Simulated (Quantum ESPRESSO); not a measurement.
**Magnetic state of Ti2FeS4 (Heideite) from several starts**

Does Ti2FeS4 (Heideite) prefer parallel or opposed moments?

Calculated with Quantum ESPRESSO 7.5; PBEsol; plane waves with GBRV 1.5 PBEsol potentials, no spin-orbit coupling.

The database entry behind the starting cell has ideal inner coordinates that were not refined, so it need not match the best structure at ambient conditions.

**1. The structure**

The structure is monoclinic, space group C2/m (No. 12). The conventional cell has a = 13.340 Å, b = 3.437 Å, c = 5.953 Å, α = 90.00°, β = 116.40°, γ = 90.00°. Ti has 6 S at 2.48 Å nearest. Nearest to Fe lie 6 S at 2.48 to 2.49 Å. Nearest to S lie 3 Ti at 2.48 Å and 2 Fe at 2.48 Å. Nearest to S lie 3 Ti at 2.48 Å and 1 Fe at 2.49 Å. Farther neighbours and most contacts between anions are not listed.

As a file:

```cif
data_structure
_symmetry_space_group_name_H-M 'P 1'
_symmetry_Int_Tables_number 1
_cell_length_a 6.8876
_cell_length_b 6.8876
_cell_length_c 5.9530
_cell_angle_alpha 115.508
_cell_angle_beta 115.508
_cell_angle_gamma 28.896
_cell_volume 122.23
loop_
_atom_site_label
_atom_site_type_symbol
_atom_site_fract_x
_atom_site_fract_y
_atom_site_fract_z
_atom_site_occupancy
Ti1 Ti 0.25000 0.25000 0.25000 1
Ti2 Ti 0.75000 0.75000 0.75000 1
Fe3 Fe 0.00000 0.00000 0.00000 1
S4 S 0.37500 0.37500 0.04167 1
S5 S 0.62500 0.62500 0.95833 1
S6 S 0.87500 0.87500 0.54167 1
S7 S 0.12500 0.12500 0.45833 1
```

The cell comes from the Crystallography Open Database.

**2. Run 1 (ferro +++)**

The signs are those of the starting moments on the seeded atoms, the atoms that are given a moment.

Contents of pw.in:

```
&CONTROL
  calculation = 'scf'
  prefix = 'pwscf'
  outdir = './tmp'
  pseudo_dir = './pseudo'
  disk_io = 'nowf'
/
&SYSTEM
  ibrav = 0
  celldm(1) = 8
  nat = 7
  ntyp = 3
  ecutwfc = 40
  ecutrho = 280
  nbnd = 46
  occupations = 'smearing'
  smearing = 'fd'
  degauss = 0.00367493
  nspin = 2
  starting_magnetization(1) = 0.0833
  starting_magnetization(2) = 0.25
  starting_magnetization(3) = 0
/
&ELECTRONS
  conv_thr = 1.4d-08
  electron_maxstep = 150
  mixing_beta = 0.3
/
ATOMIC_SPECIES
Ti     47.8670 ti_pbesol_v1.4.uspp.F.UPF
Fe     55.8450 fe_pbesol_v1.5.uspp.F.UPF
S      32.0600 s_pbesol_v1.4.uspp.F.UPF
CELL_PARAMETERS alat
   1.5755106154370   -0.4059367931462    0.0000000000000
   1.5755106154370    0.4059367931462    0.0000000000000
  -0.6253371129641    0.0000000000000    1.2594962122191
ATOMIC_POSITIONS crystal
Ti      0.2500000000    0.2500000000    0.2500000000
Ti      0.7500000000    0.7500000000    0.7500000000
Fe      0.0000000000    0.0000000000    0.0000000000
S       0.3750000000    0.3750000000    0.0416700000
S       0.6250000000    0.6250000000    0.9583300000
S       0.8750000000    0.8750000000    0.5416700000
S       0.1250000000    0.1250000000    0.4583300000
K_POINTS automatic
6 6 6 0 0 0
```

Command:

```console
OMP_NUM_THREADS=1 mpirun -n 8 pw.x -nk 8 -in pw.in > pw.out
```

Output:

```text
Program PWSCF v.7.5 starts

     Message from routine setup:
     using ibrav=0 with symmetry is DISCOURAGED, use correct ibrav instead

     K-points division:     npool     =       8
     Subspace diagonalization in iterative solution of the eigenvalue problem:

     G-vector sticks info
     --------------------
     sticks:   dense  smooth     PW     G-vecs:    dense   smooth      PW
     Sum        1831    1047    339                65303    28193    5207

     Using Slab Decomposition

     bravais-lattice index     =            0
     lattice parameter (alat)  =       8.0000  a.u.
     unit-cell volume          =     824.8530 (a.u.)^3
     number of atoms/cell      =            7
     number of atomic types    =            3
     number of electrons       =        64.00
     number of Kohn-Sham states=           46
     kinetic-energy cutoff     =      40.0000  Ry
     charge density cutoff     =     280.0000  Ry
     scf convergence threshold =      1.4E-08
     mixing beta               =       0.3000
     number of iterations used =            8  plain     mixing
     Exchange-correlation= SLA  PW   PSX  PSC
                           (   1   4  10   8   0   0   0)

     celldm(1)=   8.000000  celldm(2)=   0.000000  celldm(3)=   0.000000
     celldm(4)=   0.000000  celldm(5)=   0.000000  celldm(6)=   0.000000

     crystal axes: (cart. coord. in units of alat)
               a(1) = (   1.575511  -0.405937   0.000000 )
               a(2) = (   1.575511   0.405937   0.000000 )
               a(3) = (  -0.625337   0.000000   1.259496 )

     reciprocal axes: (cart. coord. in units 2 pi/alat)
               b(1) = (  0.317357 -1.231719  0.157567 )
               b(2) = (  0.317357  1.231719  0.157567 )
               b(3) = ( -0.000000  0.000000  0.793968 )

     PseudoPot. # 1 for Ti read from file:
     ti_pbesol_v1.4.uspp.F.UPF
     Pseudo is Ultrasoft + core correction, Zval = 12.0
     Generated by new atomic code, or converted to UPF format
     Using radial grid of  851 points,  6 beta functions with:
                l(1) =   0
                l(2) =   0
                l(3) =   1
                l(4) =   1
                l(5) =   2
                l(6) =   2
     Q(r) pseudized with  6 coefficients,  rinner =    1.000   1.000   1.000
                                                       1.000   1.000

     PseudoPot. # 2 for Fe read from file:
     fe_pbesol_v1.5.uspp.F.UPF
     Pseudo is Ultrasoft + core correction, Zval = 16.0
     Generated by new atomic code, or converted to UPF format
     Using radial grid of  861 points,  6 beta functions with:
                l(1) =   0
                l(2) =   0
                l(3) =   1
                l(4) =   1
                l(5) =   2
                l(6) =   2
     Q(r) pseudized with  8 coefficients,  rinner =    1.000   1.000   1.000
                                                       1.000   1.000

     PseudoPot. # 3 for S  read from file:
     s_pbesol_v1.4.uspp.F.UPF
     Pseudo is Ultrasoft + core correction, Zval =  6.0
     Generated by new atomic code, or converted to UPF format
     Using radial grid of  907 points,  6 beta functions with:
                l(1) =   0
                l(2) =   0
                l(3) =   1
                l(4) =   1
                l(5) =   2
                l(6) =   2
     Q(r) pseudized with  8 coefficients,  rinner =    1.300   1.300   1.300
                                                       1.300   1.300

     atomic species   valence    mass     pseudopotential
     Ti               12.00    47.86700     Ti( 1.00)
     Fe               16.00    55.84500     Fe( 1.00)
     S                 6.00    32.06000     S ( 1.00)

     Starting magnetic structure
     atomic species   magnetization
     Ti              0.083
     Fe              0.250
     S               0.000

      4 Sym. Ops., with inversion, found

   Cartesian axes

     site n.     atom                  positions (alat units)
         1        Ti     tau(   1) = (   0.6314210   0.0000000   0.3148741  )
         2        Ti     tau(   2) = (   1.8942631   0.0000000   0.9446222  )
         3        Fe     tau(   3) = (   0.0000000   0.0000000   0.0000000  )
         4        S      tau(   4) = (   1.1555752   0.0000000   0.0524832  )
         5        S      tau(   5) = (   1.3701090  -0.0000000   1.2070130  )
         6        S      tau(   6) = (   2.4184172   0.0000000   0.6822313  )
         7        S      tau(   7) = (   0.1072669   0.0000000   0.5772649  )

     number of k points=    68  Fermi-Dirac smearing, width (Ry)=  0.0037
                       cart. coord. in units 2pi/alat
        k(    1) = (   0.0000000   0.0000000   0.0000000), wk =   0.0046296
        k(    2) = (   0.0000000   0.0000000   0.1323280), wk =   0.0092593
        k(    3) = (   0.0000000   0.0000000   0.2646561), wk =   0.0092593
        k(    4) = (   0.0000000   0.0000000  -0.3969841), wk =   0.0046296
        k(    5) = (   0.0528929   0.2052865   0.0262612), wk =   0.0185185
        [... 63 further k-points ...]

     Dense  grid:    65303 G-vectors     FFT dimensions: (  72,  72,  60)

     Smooth grid:    28193 G-vectors     FFT dimensions: (  54,  54,  45)

     Check: negative core charge=   -0.000014
     Generating pointlists ...
     new r_m :   0.2418 (alat units)  1.9343 (a.u.) for type    1
     new r_m :   0.2419 (alat units)  1.9352 (a.u.) for type    2
     new r_m :   0.2418 (alat units)  1.9343 (a.u.) for type    3

     Initial potential from superposition of free atoms

     starting charge      60.9998, renormalised to      64.0000

     negative rho (up, down):  1.422E-03 1.201E-03
     Starting wfcs are   49 randomized atomic wfcs

     Self-consistent Calculation

     iteration #  1     ecut=    40.00 Ry     beta= 0.30
     Davidson diagonalization with overlap
     ethr =  1.00E-02,  avg # of iterations =  4.8

     negative rho (up, down):  9.650E-04 1.065E-03

     total energy              =    -580.75986901 Ry
     estimated scf accuracy    <      10.29165454 Ry

     total magnetization       =     3.64 Bohr mag/cell
     absolute magnetization    =     3.96 Bohr mag/cell

     iteration #  2     ecut=    40.00 Ry     beta= 0.30
     Davidson diagonalization with overlap
     ethr =  1.00E-02,  avg # of iterations =  3.0

     negative rho (up, down):  1.065E-03 1.157E-03

     total energy              =    -584.64795931 Ry
     estimated scf accuracy    <      33.33008211 Ry

     total magnetization       =     0.18 Bohr mag/cell
     absolute magnetization    =     0.43 Bohr mag/cell

     iteration #  3     ecut=    40.00 Ry     beta= 0.30
     Davidson diagonalization with overlap
     ethr =  1.00E-02,  avg # of iterations =  2.0

     negative rho (up, down):  1.096E-03 1.195E-03

     total energy              =    -584.82755061 Ry
     estimated scf accuracy    <       8.20782321 Ry

     total magnetization       =     1.33 Bohr mag/cell
     absolute magnetization    =     1.40 Bohr mag/cell

     [... further iterations left out ...]

     iteration # 16     ecut=    40.00 Ry     beta= 0.30
     Davidson diagonalization with overlap
     ethr =  2.04E-08,  avg # of iterations =  1.0

     negative rho (up, down):  1.142E-03 7.447E-04

     total energy              =    -585.13031802 Ry
     estimated scf accuracy    <       0.00000252 Ry

     total magnetization       =     2.51 Bohr mag/cell
     absolute magnetization    =     3.87 Bohr mag/cell

     iteration # 17     ecut=    40.00 Ry     beta= 0.30
     Davidson diagonalization with overlap
     ethr =  3.93E-09,  avg # of iterations =  1.8

     negative rho (up, down):  1.143E-03 7.437E-04

     total energy              =    -585.13031862 Ry
     estimated scf accuracy    <       0.00000007 Ry

     total magnetization       =     2.51 Bohr mag/cell
     absolute magnetization    =     3.86 Bohr mag/cell

     iteration # 18     ecut=    40.00 Ry     beta= 0.30
     Davidson diagonalization with overlap
     ethr =  1.08E-10,  avg # of iterations =  5.0

     negative rho (up, down):  1.142E-03 7.438E-04

     total energy              =    -585.13031881 Ry
     estimated scf accuracy    <       0.00000008 Ry

     total magnetization       =     2.51 Bohr mag/cell
     absolute magnetization    =     3.86 Bohr mag/cell

     iteration # 19     ecut=    40.00 Ry     beta= 0.30
     Davidson diagonalization with overlap
     ethr =  1.08E-10,  avg # of iterations =  1.2

     negative rho (up, down):  1.142E-03 7.440E-04

     Magnetic moment per site  (integrated on atomic sphere of radius R)
     atom   1 (R=0.242)  charge=  9.7379  magn= -0.2369
     atom   2 (R=0.242)  charge=  9.7379  magn= -0.2369
     atom   3 (R=0.242)  charge= 14.2387  magn=  2.8509
     atom   4 (R=0.242)  charge=  4.3428  magn=  0.0547
     atom   5 (R=0.242)  charge=  4.3428  magn=  0.0547
     atom   6 (R=0.242)  charge=  4.3025  magn=  0.0415
     atom   7 (R=0.242)  charge=  4.3025  magn=  0.0415

     End of self-consistent calculation

     Number of k-points >= 100: set verbosity='high' to print the bands.

     the Fermi energy is     9.8801 ev

!    total energy              =    -585.13031883 Ry
     estimated scf accuracy    <          2.6E-09 Ry
     smearing contrib. (-TS)   =      -0.00371063 Ry
     internal energy E=F+TS    =    -585.12660820 Ry

     The total energy is F=E-TS. E is the sum of the following terms:
     one-electron contribution =    -319.41016423 Ry
     hartree contribution      =     182.94991156 Ry
     xc contribution           =     -98.16550913 Ry
     ewald contribution        =    -350.50084640 Ry

     total magnetization       =     2.51 Bohr mag/cell
     absolute magnetization    =     3.86 Bohr mag/cell

     convergence has been achieved in  19 iterations

=------------------------------------------------------------------------------=
   JOB DONE.
=------------------------------------------------------------------------------=
```

Run time: 3.1 min. Hardware: 8 MPI ranks of Arm Neoverse V1, shared host; peak memory 1.7 GiB; 25 min of CPU time.

Spin moment in the atom's sphere by atom:

```tsv
atom	spin moment in the atom's sphere (μB)
Ti1	-0.24
Ti2	-0.24
Fe3	2.85
S4	0.05
S5	0.05
S6	0.04
S7	0.04
```

Read from the output:

* smearing term TS: 0.05049 eV
* magnetization: 2.512 μB
* absolute magnetization: 3.864 μB
* final state: ferrimagnetic

The typed signs were not kept.

Spin density in the ac plane of the conventional cell at fractional y = 0.000, with atoms of Ti and Fe and S within 0.2 Å of it.

Ten even steps from '0' (-0.3 e/Å³) to '9' (5.7 e/Å³), each cell a mean:
```
61000000000000000000000000000000000027
10000000000000000000000000000000000012
00000000000000000000000000000000000000
00000000000000000000000000000000000000
00000000000000000000000000000000000000
00000000000000000000000000000000000000
00000000000000000000000000000000000000
00000000000000000000000000000000000000
00000000000000000000000000000000000000
00000000000000000000000000000000000000
00000000000000000000000000000000000000
00000000000000000000000000000000000000
00000000000000000000000000000000000000
01000000000000000000000000000000000000
43100000000000000000000000000000000001
94000000000000000000000000000000000016
```
Columns run along a (13.3 Å), rows up along c (6.0 Å), edges of the conventional cell, whose origin can differ from the input's. Atoms in or near the plane, at fractional coordinates: Ti at (0.25, 0.25), Ti at (0.75, 0.75), Fe at (0.00, 0.00), S at (0.38, 0.04), S at (0.63, 0.96), S at (0.88, 0.54), S at (0.12, 0.46).

Valence density in the ac plane of the conventional cell at fractional y = 0.000, with atoms of Ti and Fe and S within 0.2 Å of it. It is the smooth field of the valence electrons, not physical close to the nuclei.

Values in e/Å³, 9 rows by 16 columns, each cell a mean:
```
 6  0  0  0  0  1  1  0  0  1  1  0  0  0  0  8
 0  0  0  0  0  0  0  0  0  1  1  2  5  0  0  1
 0  0  0  0  0  0  0  0  0  0  0  5  4  0  1  0
 0  0  1  0  0  0  0  0  0  0  0  1  1  1  1  0
 0  1  1  1  0  0  0  0  0  0  0  0  0  1  1  0
 0  1  1  1  3  0  0  0  0  0  0  0  0  1  0  0
 0  1  0  4  6  0  0  0  0  0  0  0  0  0  0  0
 1  0  0  4  2  1  1  0  0  0  0  0  0  0  0  0
13  0  0  0  0  1  1  0  0  1  1  1  0  0  0  6
```
Columns run along a (13.3 Å), rows up along c (6.0 Å), edges of the conventional cell, whose origin can differ from the input's. Atoms in or near the plane, at fractional coordinates: Ti at (0.25, 0.25), Ti at (0.75, 0.75), Fe at (0.00, 0.00), S at (0.38, 0.04), S at (0.63, 0.96), S at (0.88, 0.54), S at (0.12, 0.46).

(Part 1 of 3 ends here.)

[Logs and program files are shortened in this print: banners, set-up blocks, solver, clock and traceback lines can be left out without a mark of their own.]

[Logs are printed without paths, hosts, clocks, repeated set-up lines and the standing remarks that a program may print on its own settings, such as how far it seeks lower states.]

[Hosts, paths, dates, database ids (printed as entryN), source tags and the programs' standing remarks are cut or masked in the printed files.]

[Where a cell is said to come from a database of computed structures, the database is the Materials Project.]
